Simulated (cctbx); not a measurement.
## What resolution and counting buy: TbMg16Rh12

Space group R3m (no. 160), a = 14.9690 Å, b = 14.9690 Å, c = 8.4890 Å, α = 90.00°, β = 90.00°, γ = 120.00°.

```csv
atom,mult.,x,y,z,Ueq (Å²)
Tb1,3,0,0,0.3686,0.0109
Rh1,18,0.1479,0.4842,0.8463,0.0143
Rh2,9,0.2728,0.5457,0.3511,0.0146
Rh3,9,0.2117,0.4234,0.6052,0.0167
Mg1,18,0.9709,0.3393,0.0358,0.0230
Mg2,9,0.7776,0.2224,0.8362,0.0255
Mg3,9,0.7801,0.2199,0.2080,0.0259
Mg4,9,0.1990,0.3980,0.1115,0.0224
Mg5,3,0,0,0.0039,0.0240
```

This is a model crystal, built by substitution and not relaxed, with assumed displacement parameters.

Five simulated data sets (cctbx; Ag Kα, λ = 0.56087 Å; 2 % proportional error) differ in resolution or exposure (noise floor 15 counts in the first three, 8 in the last two). Each is refined with the right model, isotropic at 1.1 Å and anisotropic otherwise. How do the figures of merit and the uncertainties move?

| d min (Å) | top counts | ⟨I/σ⟩ (unmerged, absences included) | unique | param. (scale apart) | Rint | R1 | GooF | largest s.u. xyz (fractional) | s.u. U of Mg1 (Å²) | largest error (Å) |
| --- | --- | --- | --- | --- | --- | --- | --- | --- | --- | --- |
| 1.1 | 20000 | 8.4 | 336 | 27 | 0.019 | 0.0081 | 0.96 | 0.00062 | 0.0006 | 0.0046 |
| 0.84 | 20000 | 7.2 | 720 | 54 | 0.025 | 0.0093 | 0.90 | 0.00046 | 0.0007 | 0.0099 |
| 0.6 | 20000 | 4.8 | 1927 | 54 | 0.031 | 0.0161 | 0.95 | 0.00036 | 0.0005 | 0.0038 |
| 0.75 | 300 | 0.5 | 993 | 54 | 0.315 | 0.0930 | 0.98 | 0.00599 | 0.0113 | 0.0557 |
| 0.75 | 3000 | 2.7 | 993 | 54 | 0.057 | 0.0270 | 0.98 | 0.00114 | 0.0018 | 0.0076 |

The number of reflections grows roughly as 1/d³: 336, 720 and 1927 here. R1 follows the noise rather than the truth: at 300 counts it is 0.0930, at 3000 counts 0.0270, while GooF is 0.98 and 0.98: the weights 1/σ² carry the noise. The s.u. of U (U11 where anisotropic) for Mg1 goes 0.0006, 0.0007, 0.0005 Å² with resolution and 0.0113, 0.0018 Å² with exposure.

Hardware for the 0.6 Å refinement: 0.89 s on 1 thread of Arm Neoverse N1 (shared host), peak memory 0.1 GiB.

[Logs are printed without paths, hosts, clocks, repeated set-up lines and the standing remarks that a program may print on its own settings, such as how far it seeks lower states.]
